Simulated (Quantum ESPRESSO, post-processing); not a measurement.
# puckered SnS, 1 layer, stepped through biaxial strain, part 7 of 7

What law, if any, do the results for puckered SnS, 1 layer follow against biaxial strain?

Quantum ESPRESSO 7.5; plane-wave DFT, PBE, GBRV ultrasoft pseudopotentials.

So far. Step 9 (Relaxation with pw.x, 3 %): The relaxation lowers the energy by 8 meV an atom.

### 11. Relaxing the ions, 4 % (continued)

The steps of the relaxation:

```csv
step,energy less that of the first step (eV),largest force (eV/Å)
1,0.0000,0.3922
2,-0.0077,0.3444
3,-0.0153,0.2970
4,-0.0254,0.2311
5,-0.0372,0.1774
6,-0.0470,0.1582
7,-0.0490,0.1300
8,-0.0508,0.0992
9,-0.0521,0.0366
10,-0.0523,0.0071
```

The atoms that moved most (Å):

| atom | dx | dy | dz | length |
| --- | --- | --- | --- | --- |
| Sn4 | 0.069 | 0.000 | -0.058 | 0.090 |
| Sn1 | 0.069 | 0.000 | 0.058 | 0.090 |
| S3 | -0.069 | 0.000 | 0.030 | 0.075 |
| S2 | -0.069 | 0.000 | -0.030 | 0.075 |

The relaxed structure:

```cif
data_structure
_symmetry_space_group_name_H-M 'P 1'
_symmetry_Int_Tables_number 1
_cell_length_a 4.3746
_cell_length_b 4.2086
_cell_length_c 17.6376
_cell_angle_alpha 90.000
_cell_angle_beta 90.000
_cell_angle_gamma 90.000
_cell_volume 324.73
loop_
_atom_site_label
_atom_site_type_symbol
_atom_site_fract_x
_atom_site_fract_y
_atom_site_fract_z
_atom_site_occupancy
Sn1 Sn 0.04790 0.00000 0.42093 1
S2 S 0.45210 0.50000 0.43449 1
S3 S 0.95210 0.00000 0.56551 1
Sn4 Sn 0.54790 0.50000 0.57907 1
```

The relaxation lowers the energy by 13 meV an atom.

Read from the output:

* free energy: -4990.6161 eV
* Fermi energy: -0.3444 eV

### 12. SCF with pw.x, 4 %

m8.scf.in reads:

```
&control
  prefix = 'm8.scf'
  outdir = './out'
  pseudo_dir = './pseudo'
  calculation = 'scf'
  tprnfor = .true.
/
&system
  ibrav = 0
  nat = 4
  ntyp = 2
  ecutwfc = 40
  ecutrho = 200
  occupations = 'smearing'
  smearing = 'fd'
  degauss = 0.002
  nbnd = 24
/
&electrons
  conv_thr = 1e-09
  mixing_beta = 0.4
  electron_maxstep = 120
  mixing_mode = 'plain'
/
ATOMIC_SPECIES
  Sn  118.7100  sn_pbe_v1.4.uspp.F.UPF
  S   32.0600  s_pbe_v1.4.uspp.F.UPF
CELL_PARAMETERS angstrom
  4.37462029576000 0.00000000000000 0.00000000000000
  0.00000000000000 4.20861605424000 0.00000000000000
  0.00000000000000 0.00000000000000 17.63760000000000
ATOMIC_POSITIONS crystal
  Sn  0.047900303100 0.000000000000 0.420931280400
  S   0.452099696900 0.500000000000 0.434488772800
  S   0.952099696900 0.000000000000 0.565511227200
  Sn  0.547900303100 0.500000000000 0.579068719600
K_POINTS automatic
  8 8 1 0 0 0
```

Run with:

```
$ OMP_NUM_THREADS=1 mpirun -n 4 pw.x -nk 4 -in m8.scf.in > m8.scf.out
```

The log of the run:

```text
[banner, memory and clock lines left out]
Program PWSCF v.7.5 starts
[...]
Message from routine setup:
[...]
number of electrons       =        40.00
     number of Kohn-Sham states=           24
     kinetic-energy cutoff     =      40.0000  Ry
     charge density cutoff     =     200.0000  Ry
[...]
number of k points=    25  Fermi-Dirac smearing, width (Ry)=  0.0020
[...]
Dense  grid:   104781 G-vectors     FFT dimensions: (  40,  36, 160)
[...]
negative rho (up, down):  3.031E-04 0.000E+00
     Starting wfcs are   26 randomized atomic wfcs
[...]
negative rho (up, down):  4.420E-05 0.000E+00
[...]
estimated scf accuracy    <       1.30226675 Ry
[...]
negative rho (up, down):  9.896E-06 0.000E+00
[...]
estimated scf accuracy    <       0.11907315 Ry
[...]
negative rho (up, down):  1.134E-05 0.000E+00
[...]
estimated scf accuracy    <       0.00998679 Ry
[...]
negative rho (up, down):  5.926E-05 0.000E+00
[...]
estimated scf accuracy    <       0.00180444 Ry
[...]
negative rho (up, down):  4.526E-05 0.000E+00
[...]
estimated scf accuracy    <       0.00059773 Ry
[...]
negative rho (up, down):  4.458E-05 0.000E+00
[...]
estimated scf accuracy    <       0.00004553 Ry
[...]
negative rho (up, down):  4.985E-05 0.000E+00
[...]
estimated scf accuracy    <       0.00002770 Ry
[...]
negative rho (up, down):  5.190E-05 0.000E+00
[...]
estimated scf accuracy    <       0.00000398 Ry
[...]
negative rho (up, down):  5.311E-05 0.000E+00
[...]
estimated scf accuracy    <       0.00000008 Ry
[...]
negative rho (up, down):  5.404E-05 0.000E+00
[...]
estimated scf accuracy    <       0.00000007 Ry
[...]
negative rho (up, down):  5.465E-05 0.000E+00
[...]
estimated scf accuracy    <          4.7E-09 Ry
[...]
negative rho (up, down):  5.503E-05 0.000E+00
[...]
estimated scf accuracy    <          5.6E-09 Ry
[...]
negative rho (up, down):  5.560E-05 0.000E+00
[...]
the Fermi energy is    -0.3426 ev
!    total energy              =    -366.79085017 Ry
     estimated scf accuracy    <          3.6E-10 Ry
     smearing contrib. (-TS)   =      -0.00000000 Ry
     internal energy E=F+TS    =    -366.79085017 Ry
[...]
one-electron contribution =   -1023.70976171 Ry
     hartree contribution      =     523.95246509 Ry
     xc contribution           =    -102.71063630 Ry
     ewald contribution        =     235.67708274 Ry
     convergence has been achieved in  13 iterations
     negative rho (up, down):  5.560E-05 0.000E+00
[...]
Total force =     0.000402     Total SCF correction =     0.000041
[...]
```

It took 43 s on 4 MPI ranks of Arm Neoverse V2, shared host; peak memory 0.79 GiB; 2.9 min of CPU time.

Read from the output:

| Quantity | Value |
| --- | --- |
| free energy | -4990.4437 eV |
| Fermi energy | -0.3426 eV |
| valence top, on the run's zero | -1.121 eV |
| conduction bottom, on the run's zero | 0.5319 eV |
| gap by band count | 1.653 eV |

### 13. The series side by side

The series in one table, energies over the lowest:

```
biaxial strain  energy (eV)  gap along the path (eV)  upper vacuum level over the valence top of the mesh (eV)  lower vacuum level over that top (eV)
          -4 %       0.1410                    1.125                                                      4.32                                   4.32
          -3 %       0.0954                    1.168                                                     4.361                                  4.361
          -2 %       0.0577                    1.238                                                     4.389                                  4.389
          -1 %       0.0283                    1.353                                                     4.433                                  4.433
           0 %       0.0091                     1.44                                                     4.523                                  4.523
           1 %       0.0000                    1.517                                                     4.612                                  4.612
           2 %       0.0008                    1.583                                                     4.707                                  4.708
           3 %       0.0106                    1.604                                                     4.804                                  4.804
           4 %       0.0286                    1.629                                                       4.9                                    4.9
```

### 14. The arithmetic

A parabola through the energies within ±2 % has E = 50.47 eV × ε² -1.421 eV × ε; for the curvature, over A = 17.022 Å² this is 50.47 × 1/17.022 × 16.02 = 48 N/m.

### 15. Outcome

```
(C11 + C22)/2 + C12                                                     : 48 N/m
gap along the path, at -4 % and at 4 %                                  : 1.13, 1.63 eV
upper vacuum level over the valence top of the mesh, at -4 % and at 4 % : 4.32, 4.90 eV
lower vacuum level over that top, at -4 % and at 4 %                    : 4.32, 4.90 eV
```

**Reading.** The series holds 9 members; (C11 + C22)/2 + C12: 48 N/m (PBE, GBRV ultrasoft). The energy is lowest near 1 %, far from the reference cell, so the stiffness about zero is no equilibrium value. From -4 % to 4 % the gap along the path rises from 1.13 to 1.63 eV. From -4 % to 4 % the upper vacuum level over the valence top of the mesh rises from 4.32 to 4.90 eV. From -4 % to 4 % the lower vacuum level over that top rises from 4.32 to 4.90 eV. Semilocal gaps are too small; the 1×1 cell can't ripple over many cells under compression as a free sheet would. No spin-orbit coupling.

[Logs are printed without paths, hosts, clocks, repeated set-up lines and the standing remarks that a program may print on its own settings, such as how far it seeks lower states.]

[Hosts, paths, dates, database ids (printed as entryN), source tags and the programs' standing remarks are cut or masked in the printed files.]

[Maps of the electrostatic potential energy from the unnamed code leave out the sawtooth potential of an applied field or a dipole correction, so their vacuum need not be flat; planar profiles and work functions include it.]
